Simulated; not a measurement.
# Se on Pt(100), bridge start, 2x2 cell: photoemission fingerprints, part 2 of 4

Wanted: core-level shifts and unfolded surface bands for Se on Pt(100), bridge start, 2x2 cell. Spin–orbit coupling is left out of the bands throughout.

DFT, PBE, plane-wave PAW, scalar-relativistic; PAW set soft_1.

So far, work function, upper face (eV): step 2 (the clean face) 5.67.

## 3. Relaxation

System of this step: Pt20Se. The cell holds 21 atoms: 1 Se and 20 Pt. Its edges and angles: a = 5.614 Å, b = 5.614 Å, c = 24.790 Å, α = 90.0°, β = 90.0°, γ = 90.0°. It derives from Pt. How the cell was made: adsorbate; added: Se; site: bridge; coverage 0.25 monolayer; cell: 2x2; on one face. Regions: ad, 1 atom (1 Se); L1, 4 atoms (4 Pt); L2, 4 atoms (4 Pt); L3, 4 atoms (4 Pt); rest, 8 atoms (8 Pt). Vacuum lies along c.

The cut or typed positions aren't at rest, and spectra shift with geometry, so the relaxation comes first. 12 atoms are held to stand for the bulk. A dipole correction cancels the field between unlike faces.

Input file input.yaml:

```yaml
crystal:
  lattice:
    - [5.6144278426, 0.0, 0.0]
    - [0.0, 5.6144278426, 0.0]
    - [0.0, 0.0, 24.79]
  atoms:
    - { symbol: Se, position: [0.252322328, 0.0, 0.697458653] }
    - { symbol: Pt, position: [0.0, 0.0, 0.622831787] }
    - { symbol: Pt, position: [0.5, 0.0, 0.622831787] }
    - { symbol: Pt, position: [0.0, 0.5, 0.622831787] }
    - { symbol: Pt, position: [0.5, 0.5, 0.622831787] }
    - { symbol: Pt, position: [0.25, 0.25, 0.542759177] }
    - { symbol: Pt, position: [0.75, 0.25, 0.542759177] }
    - { symbol: Pt, position: [0.25, 0.75, 0.542759177] }
    - { symbol: Pt, position: [0.75, 0.75, 0.542759177] }
    - { symbol: Pt, position: [0.0, 0.0, 0.462686567] }
    - { symbol: Pt, position: [0.5, 0.0, 0.462686567] }
    - { symbol: Pt, position: [0.0, 0.5, 0.462686567] }
    - { symbol: Pt, position: [0.5, 0.5, 0.462686567] }
    - { symbol: Pt, position: [0.25, 0.25, 0.382613957] }
    - { symbol: Pt, position: [0.75, 0.25, 0.382613957] }
    - { symbol: Pt, position: [0.25, 0.75, 0.382613957] }
    - { symbol: Pt, position: [0.75, 0.75, 0.382613957] }
    - { symbol: Pt, position: [0.0, 0.0, 0.302541347] }
    - { symbol: Pt, position: [0.5, 0.0, 0.302541347] }
    - { symbol: Pt, position: [0.0, 0.5, 0.302541347] }
    - { symbol: Pt, position: [0.5, 0.5, 0.302541347] }
kpoints:
  mp_grid: { grid: [6, 6, 1] }
scf:
  occupations: { method: fermi_dirac, width: 0.05 }
  n_extra_bands: 16
hamiltonian:
  xc: pbe
  pseudopotentials: { kind: paw, paw: { folder: soft_1 } }
output:
  forces: true
  write_potential: true
  volumetric_format: []
efield:
  axis: 3
  dipole_correction: true
relax:
  f_tol: 0.03
  max_steps: 45
  constraints: [{ sites: [9, 10, 11, 12, 13, 14, 15, 16, 17, 18, 19, 20] }]
```

The run is started by

```console
> dft run input.yaml --threads 8 --pin off --max-ram 40960MiB --backend cuda --events-out ev --progress --plain --runs-dir out
```

Numbers of over 12 decimals in the logs are rounded to 6 here.

The program printed:

```text
[...]
Crystal: 21 atoms, lattice volume = 781.425 Å³
Basis set: ecut = 420 eV, 15319 PW (Γ), exchange–correlation on 80×80×360 points (8 copies of the dense FFT grid, shifted against one another)
Bands: 204, of which v1, the nominal top of the filled ones, is band 188 counted from 1 (187 counted from 0)
Symmetry: 2 space group operations
[...]
k-points: 16 of 36 (time reversal used)
[...]
SCF iter   1: F=—  HF=-255964.616512 eV  |F-HF|=—  |Δ(HF+E_count)|=         —  Δρ=5.74e-2  dr2=4.17e1  ethr=3.10e-3  p=0.000 e·Å  D=1.15e-6 V/Å  ΔV_dip=-0.00 eV  dr2_dipole=2.24e-1  V_vac-E_F(+/−)=4.69/4.69 eV  ⟨swp⟩=6.8  Hψ=12096  notcnv=0
[...]
SCF iter   2: F=—  HF=-255962.887007 eV  |F-HF|=—  |Δ(HF+E_count)|=    1.73e0  Δρ=4.44e-2  dr2=1.86e1  ethr=3.10e-3  p=0.122 e·Å  D=2.82e-2 V/Å  ΔV_dip=-0.70 eV  dr2_dipole=1.35e-3  V_vac-E_F(+/−)=4.97/5.67 eV  ⟨swp⟩=3.0  Hψ=8673  notcnv=0  defer=20
[...]
SCF iter  10: F=-255957.622527 eV  HF=-255957.622526 eV  |F-HF|=6.21e-7  |Δ(HF+E_count)|=   1.30e-6  Δρ=2.53e-5  dr2=6.06e-6  ethr=5.98e-9  p=0.118 e·Å  D=2.73e-2 V/Å  ΔV_dip=-0.68 eV  dr2_dipole=1.09e-7  V_vac-E_F(+/−)=5.01/5.68 eV  ⟨swp⟩=12.3  Hψ=34709  notcnv=0
SCF 1 converged in 10 iterations: F = -255957.622527 eV  dr2 = 6.06e-6
[...]
relax step   1: F+E_penalty+E_count = -255957.62252661 eV  Δ(F+E_penalty+E_count) = +0.000e0 eV  max|allowed force component| = 1.366e0 eV/Å  Δτ_max = 0.0000 Å  (10 SCF iters, dr2 threshold 2.25e-5 eV, accepted)
[...]
iter 1 solved again at ethr=3.61e-4 eV; its pass at ethr=3.10e-3 eV (dr2=1.36e0 eV) is discarded
SCF iter   1: F=—  HF=-255957.733215 eV  |F-HF|=—  |Δ(HF+E_count)|=         —  Δρ=7.83e-3  dr2=1.18e0  ethr=3.61e-4  p=0.118 e·Å  D=2.73e-2 V/Å  ΔV_dip=-0.68 eV  dr2_dipole=2.17e-1  V_vac-E_F(+/−)=5.00/5.67 eV  ⟨swp⟩=1.3  Hψ=10938  notcnv=0  defer=29
[...]
SCF 2 converged in 7 iterations: F = -255957.684088 eV  dr2 = 2.45e-5
[...]
relax step   2: F+E_penalty+E_count = -255957.68408804 eV  Δ(F+E_penalty+E_count) = -6.156e-2 eV  max|allowed force component| = 1.064e0 eV/Å  Δτ_max = 0.1390 Å  (7 SCF iters, dr2 threshold 1.00e-4 eV, accepted)
[...]
SCF 3 converged in 6 iterations: F = -255957.750512 eV  dr2 = 1.69e-5
relax step   3: F+E_penalty+E_count = -255957.75051232 eV  Δ(F+E_penalty+E_count) = -6.642e-2 eV  max|allowed force component| = 4.759e-2 eV/Å  Δτ_max = 0.0525 Å  (6 SCF iters, dr2 threshold 7.08e-5 eV, accepted)
[...]
relax step   4: F+E_penalty+E_count = -255957.75052626 eV  Δ(F+E_penalty+E_count) = -1.394e-5 eV  max|allowed force component| = 4.765e-2 eV/Å  Δτ_max = 0.0000 Å  (5 SCF iters, accepted)
[...]
SCF 5 converged in 7 iterations: F = -255957.750860 eV  dr2 = 2.92e-8
relax step   5: F+E_penalty+E_count = -255957.75086011 eV  Δ(F+E_penalty+E_count) = -3.339e-4 eV  max|allowed force component| = 5.162e-3 eV/Å  Δτ_max = 0.0064 Å  (7 SCF iters, accepted)
[...]
SCF converged after 7 iterations
[...]
--- Relaxed structure (5 steps of the walk, 5 accepted, 0 SCFs on fresh bases) ---
  F+E_penalty+E_count = -255957.75086011 eV   max|allowed force component| = 5.162e-3 eV/Å
  atoms:
    - { symbol: Se, position: [0.250018, 0.0, 0.698240] }
    - { symbol: Pt, position: [-0.013475, 0.0, 0.624583] }
    - { symbol: Pt, position: [0.513512, 0.0, 0.624584] }
    - { symbol: Pt, position: [-0.000803322, 0.5, 0.620227] }
    - { symbol: Pt, position: [0.500817, 0.5, 0.620232] }
    - { symbol: Pt, position: [0.250003, 0.248911, 0.541953] }
    - { symbol: Pt, position: [0.749999, 0.247347, 0.542763] }
    - { symbol: Pt, position: [0.250003, 0.751089, 0.541953] }
    - { symbol: Pt, position: [0.749999, 0.752653, 0.542763] }
    - { symbol: Pt, position: [0.0, 0.0, 0.462686567] }
    - { symbol: Pt, position: [0.5, 0.0, 0.462686567] }
    - { symbol: Pt, position: [0.0, 0.5, 0.462686567] }
    - { symbol: Pt, position: [0.5, 0.5, 0.462686567] }
    - { symbol: Pt, position: [0.25, 0.25, 0.382613957] }
    - { symbol: Pt, position: [0.750000, 0.25, 0.382613957] }
    - { symbol: Pt, position: [0.25, 0.750000, 0.382613957] }
    - { symbol: Pt, position: [0.750000, 0.750000, 0.382613957] }
    - { symbol: Pt, position: [0.0, 0.0, 0.302541347] }
    - { symbol: Pt, position: [0.5, 0.0, 0.302541347] }
    - { symbol: Pt, position: [0.0, 0.5, 0.302541347] }
    - { symbol: Pt, position: [0.5, 0.5, 0.302541347] }
```

Elapsed: 7.7 s, on 1 × NVIDIA GB200 with 8 threads of Arm Neoverse V2, shared host; peak memory 1.7 GiB.

Relaxation path:

| step | energy less that of the first step (eV) | largest force component (eV/Å) |
| --- | --- | --- |
| 1 | 0.0000 | 1.3660 |
| 2 | -0.0616 | 1.0642 |
| 3 | -0.1280 | 0.0476 |
| 4 | -0.1280 | 0.0476 |
| 5 | -0.1283 | 0.0052 |

Forces are held to the 2 operations that the run works with; a distortion that breaks them can't arise in this run.

The atoms that moved most (Å):

| atom | dx | dy | dz | length |
| --- | --- | --- | --- | --- |
| Pt3 | 0.076 | 0.000 | 0.043 | 0.087 |
| Pt2 | -0.076 | 0.000 | 0.043 | 0.087 |
| Pt4 | -0.005 | 0.000 | -0.065 | 0.065 |
| Pt5 | 0.005 | 0.000 | -0.064 | 0.065 |
| Se1 | -0.013 | 0.000 | 0.019 | 0.023 |
| Pt6 | 0.000 | -0.006 | -0.020 | 0.021 |
| Pt8 | 0.000 | 0.006 | -0.020 | 0.021 |
| Pt7 | 0.000 | -0.015 | 0.000 | 0.015 |

Numbers from this step:

| Quantity | Value |
| --- | --- |
| free energy | -255957.7509 eV |
| energy at zero smearing | -255957.6001 eV |
| smearing term TS | 0.3016 eV |
| Fermi energy | 6.081 eV |
| symmetry operations | 2 |
| work function, upper face | 5.059 eV |
| work function, lower face | 5.686 eV |

The relaxation ends 6.1 meV an atom lower, with a largest force component of 0.0052 eV/Å on the free atoms. Between step 2 and this run (21 atoms) the value for the work function, upper face moves from 5.67 eV to 5.06 eV (-11 %).

## 4. Bands by layer

This is the main run. States are solved along the surface zone's path and weighed by where they lie along the normal, since photoemission sees the top layers. The cell holds 4 small cells, so the bands are unfolded.

Input file input.yaml:

```yaml
crystal:
  lattice:
    - [5.6144278426, 0.0, 0.0]
    - [0.0, 5.6144278426, 0.0]
    - [0.0, 0.0, 24.79]
  atoms:
    - { symbol: Se, position: [0.2500183008, 0.0, 0.6982404824] }
    - { symbol: Pt, position: [-0.0134754644, 0.0, 0.6245834998] }
    - { symbol: Pt, position: [0.5135118664, 0.0, 0.6245844934] }
    - { symbol: Pt, position: [-0.0008033222, 0.5, 0.6202269547] }
    - { symbol: Pt, position: [0.5008167928, 0.5, 0.620231731] }
    - { symbol: Pt, position: [0.2500031805, 0.2489109782, 0.5419528516] }
    - { symbol: Pt, position: [0.7499986743, 0.2473469207, 0.5427633584] }
    - { symbol: Pt, position: [0.2500031805, 0.7510890218, 0.5419528516] }
    - { symbol: Pt, position: [0.7499986743, 0.7526530793, 0.5427633584] }
    - { symbol: Pt, position: [0.0, 0.0, 0.462686567] }
    - { symbol: Pt, position: [0.5, 0.0, 0.462686567] }
    - { symbol: Pt, position: [0.0, 0.5, 0.462686567] }
    - { symbol: Pt, position: [0.5, 0.5, 0.462686567] }
    - { symbol: Pt, position: [0.25, 0.25, 0.382613957] }
    - { symbol: Pt, position: [0.75, 0.25, 0.382613957] }
    - { symbol: Pt, position: [0.25, 0.75, 0.382613957] }
    - { symbol: Pt, position: [0.75, 0.75, 0.382613957] }
    - { symbol: Pt, position: [0.0, 0.0, 0.302541347] }
    - { symbol: Pt, position: [0.5, 0.0, 0.302541347] }
    - { symbol: Pt, position: [0.0, 0.5, 0.302541347] }
    - { symbol: Pt, position: [0.5, 0.5, 0.302541347] }
kpoints:
  mp_grid: { grid: [8, 8, 1] }
scf:
  occupations: { method: fermi_dirac, width: 0.05 }
  n_extra_bands: 22
hamiltonian:
  xc: pbe
  pseudopotentials: { kind: paw, paw: { folder: soft_1 } }
output:
  forces: true
  write_potential: true
  volumetric_format: []
  dos:
    projected:
      site_lists:
        adsorbate: [0]
        layer_1: [1, 2, 3, 4]
        layer_2: [5, 6, 7, 8]
        layer_3: [9, 10, 11, 12]
        other_layers: [13, 14, 15, 16, 17, 18, 19, 20]
    de: 0.05
    e_range: [-30, 12]
    method: { smearing: { sigma: 0.15, scheme: gaussian } }
  eigenstates:
    kpoints:
      - [0.0, 0.0, 0.0]
      - [-0.07142857, -0.07142857, 0.0]
      - [-0.14285714, -0.14285714, 0.0]
      - [-0.21428571, -0.21428571, 0.0]
      - [-0.28571429, -0.28571429, 0.0]
      - [-0.35714286, -0.35714286, 0.0]
      # [... 24 more points ...]
      - [0.0, -0.2, 0.0]
      - [0.0, -0.1, 0.0]
    e_range: [-8.0, 4.0]
    unfold:
      supercell_matrix: [[2, 0, 0], [0, 2, 0], [0, 0, 1]]
      layers:
        axis: 3
        edges: [0.141186, 0.417204, 0.417304, 0.581396, 0.581496, 0.859594]
efield:
  axis: 3
  dipole_correction: true
```

The program printed:

```text
Warning: at least one further symmetry operation maps every atom of the structure, as the run holds it, onto an atom to within 2.98e-5 (fractional), and is not used: no operation is sought that the atoms, as the run holds them, miss by more than 2.00e-5, twice crystal.symmetry.tolerance (1.0e-5). The run uses 2 unitary operations. The run imposes no operation that its atoms and lattice do not hold. Figures that only  [...]
[...]
concurrent solve slots: 7 of 8 are kept, ahead of what memory takes: no pass of the eigensolver takes more rounds on 7
[...]
Crystal: 21 atoms, lattice volume = 781.425 Å³
Basis set: ecut = 420 eV, 15319 PW (Γ), exchange–correlation on 80×80×360 points (8 copies of the dense FFT grid, shifted against one another)
Bands: 210, of which v1, the nominal top of the filled ones, is band 188 counted from 1 (187 counted from 0)
Symmetry: 2 space group operations
[...]
k-points: 25 of 64 (time reversal used)
[...]
SCF iter   1: F=—  HF=-255964.756948 eV  |F-HF|=—  |Δ(HF+E_count)|=         —  Δρ=5.81e-2  dr2=4.40e1  ethr=3.10e-3  p=-0.000 e·Å  D=-1.75e-7 V/Å  ΔV_dip=0.00 eV  dr2_dipole=2.62e-1  V_vac-E_F(+/−)=4.70/4.70 eV  ⟨swp⟩=6.8  Hψ=19374  notcnv=0  defer=17
[...]
SCF iter   3: F=—  HF=-255957.932611 eV  |F-HF|=—  |Δ(HF+E_count)|=    4.47e0  Δρ=1.11e-2  dr2=2.81e0  ethr=3.10e-3  p=0.108 e·Å  D=2.51e-2 V/Å  ΔV_dip=-0.62 eV  dr2_dipole=2.21e-4  V_vac-E_F(+/−)=5.00/5.62 eV  ⟨swp⟩=2.0  Hψ=10561  notcnv=0  defer=162
[...]
SCF 1 converged in 13 iterations: F = -255957.653588 eV  dr2 = 7.02e-8
[...]
SCF converged after 13 iterations
[...]
```

Wall time 7.8 s (1 × NVIDIA GB200 with 8 threads); peak memory 4.4 GiB.

The column dr2 measures how far the density is from self-consistency, as an energy; F and HF (Harris–Foulkes) agree once it is small.

This step gave:

```yaml
free_energy: -255957.6536 eV
energy_at_zero_smearing: -255957.4864 eV
smearing_term_ts: 0.3345 eV
fermi_energy: 6.080 eV
share_of_occupied_states_in_no_projected_shell: 0.0132 of the occupied states in the window
dos_at_the_fermi_level: 40.05 states/eV/cell
work_function_upper_face: 5.056 eV
work_function_lower_face: 5.682 eV
```

A(k,E), total over k along the path and E. Zero: Fermi level.

Ten even steps from '0' (0.17 eV⁻¹) to '9' (7.43 eV⁻¹), each cell a mean:
```
11010100000100010100011200143321111
00000000000000001000000133542100000
10101010010001110000000144310000001
32110101101111111000001322110000123
66431111212222322221112322211123466
56764333333356665444446543344556765
66877433334666666544576655443445766
34477743456555566555544444444347543
33457875555676765776434333333355433
32224788656766667754453333333563223
23321258766455554456644444555532332
11123223675444444556676665555432111
11112434557764456788998777655532111
33333464343344344445556787765322233
22234457643322222333344445665443222
33345557753222222232322222334544333
55555665454321112232222222223455555
44455532234433233443322222334665444
55543211112344444322222222233345555
33210011110122322111123333310001233
00000001111000100001122111000000000
00000000100100000110100000000000000
```
Columns: k along the path (Å⁻¹) from 0 to 3.82; rows upwards: E (eV) from -7.7 to 2.65.

A(k,E), top over k along the path and E. Zero: Fermi level.

Ten even steps from '_' (0.03 eV⁻¹) to '@' (1.49 eV⁻¹), each cell a mean:
```
..::__..__..__..______..__......__..______....::____..----::::........
......__________..______..........____________..::::====......______..
................__..__....................____..====--......______....
==--::::..................::........________..--::--::::::........--==
%%##**==::::::::::::::::::--==--::..::::....::------====------==##@@%%
==++**##++------------==++**##**++++========++++==------====++++**====
****##**##++========++##%%%%%%%%%%**++++**########**====----==++##****
--==++%%##**======++########++##@@##**********++++++++========##**==--
----==**%%%%##++++******##****++++####%%****++++++++++++++==**##------
==----::++@@@@%%##**####********####**++****++++==++++====++%%----====
======--::==@@@@%%##**++++**++**++++####******++++++++****@@==--======
..::::--==--==##%%%%++==++==++========****##**********##%%**==--::::..
::::::::======++######**++==--==++****##%%##********##****++==--::::::
==========++****++======----------====++====++++++++****++----========
----====++**####**++==--------------==++++++++++******##**++======----
----==++****++**##**====----------====++================++****====----
####%%##++====--======--::::::::::----::::--------::::----==**##%%####
++++==------::....--====----------========----------------==----==++++
::::::::::..........::==========++==--::::::::::::::::::::::::::::::::
......______..__....__..::------::..____................________......
__________________....______..________......__________________________
______________________..__________....________________________________
```
Columns: k along the path (Å⁻¹) from 0 to 3.82; rows upwards: E (eV) from -7.7 to 2.65.

A(k,E), middle over k along the path and E. Zero: Fermi level.

Ten even steps from '_' (0.08 eV⁻¹) to '@' (3.78 eV⁻¹), each cell a mean:
```
__..__________________________________________..______::::::::....____
________________________________________________::::--==::____________
________________________________________________::----..______________
..____________________________________________::....________________..
**==::......................::..................................::==**
++****==::::::::::::::::----====------------==----::::--====++++++**++
==++****++::::::....::------==----::::::--++==--------::::------++++==
::::--==++==::::::::------==--====--::----::::::::::::::::..::----::::
::----====++==--------==++++**++==++++==::::::::::::........::==----::
::......--++++++==--==++======++++++==::::::::::::::::::::::==::....::
............--++**++==----======--::----------::::----------::::......
____....::....::--========------==========++==--------==------....____
______....--::::----++**++++==++++**##%%@@@@##******++====++::..______
::::....::--==--::--------------------++++++**%%%%##**++==::......::::
........::::==++++----::..........::::------========****==::::........
....::::--====**##==::................::::..........::------::::......
::------==++##++====--..............::::..............::------------::
----==++##**--::..--==--::......::----::::..........::--++##**++==----
********==::........::------------::::::............::====--++**##****
==--::....__......____..::::::::::::......::------====::______..::--==
______________....________......______....--::......__________________
________________..______________________::____________________________
```
Columns: k along the path (Å⁻¹) from 0 to 3.82; rows upwards: E (eV) from -7.7 to 2.65.

[end of part 2 of 4]

[Logs are printed without paths, hosts, clocks, repeated set-up lines and the standing remarks that a program may print on its own settings, such as how far it seeks lower states.]

[Hosts, paths, dates, database ids (printed as entryN), source tags and the programs' standing remarks are cut or masked in the printed files.]

[Maps of the electrostatic potential energy from the program leave out the sawtooth potential of an applied field or a dipole correction, so their vacuum need not be flat; work functions include it.]
